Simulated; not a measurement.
Computed results, one entry a study.

## W wire along [100], 4 atoms a period: bands along the axis

The cell holds 4 atoms: 4 W. Its edges and angles: a = 9.970 Å, b = 9.970 Å, c = 3.047 Å, α = 90.0°, β = 90.0°, γ = 90.0°. Vacuum lies along a and b. The structure's axis is c.

```yaml
method: DFT PBE, plane waves, PAW; relaxation of a wire's period; PAW set soft_1 (and 1 further level or step)
program: unnamed code
settings_of_one_run: cutoff 420 eV, 1×1×26 k-mesh, Fermi-Dirac occupations, smearing width 0.05 eV, PAW set soft 1
cost: 2 runs, 38 s in all on 4 threads of Arm Neoverse N1, shared host (the runs of this entry)
notes: Values taken over the cell’s volume include its vacuum. Spin-orbit coupling is left out. Spin-orbit coupling is left out, which matters for the bands of heavy atoms.
cell_length_pbe: 3.047 Å
ballistic_conductance_by_band_crossings_a_lower_bound_pbe: 3 G₀
```

Under PBE the cell's length is 3.05 Å, and the bands cross the Fermi level 3 times between Γ and Z, which gives a perfect wire at least 3 G₀ (opposite crossings within one step of the path cancel in such a count). No spin was allowed, though thin wires with open d shells can turn magnetic.

[Logs are printed without paths, hosts, clocks, repeated set-up lines and the standing remarks that a program may print on its own settings, such as how far it seeks lower states.]

[Hosts, paths, dates, database ids (printed as entryN), source tags and the programs' standing remarks are cut or masked in the printed files.]
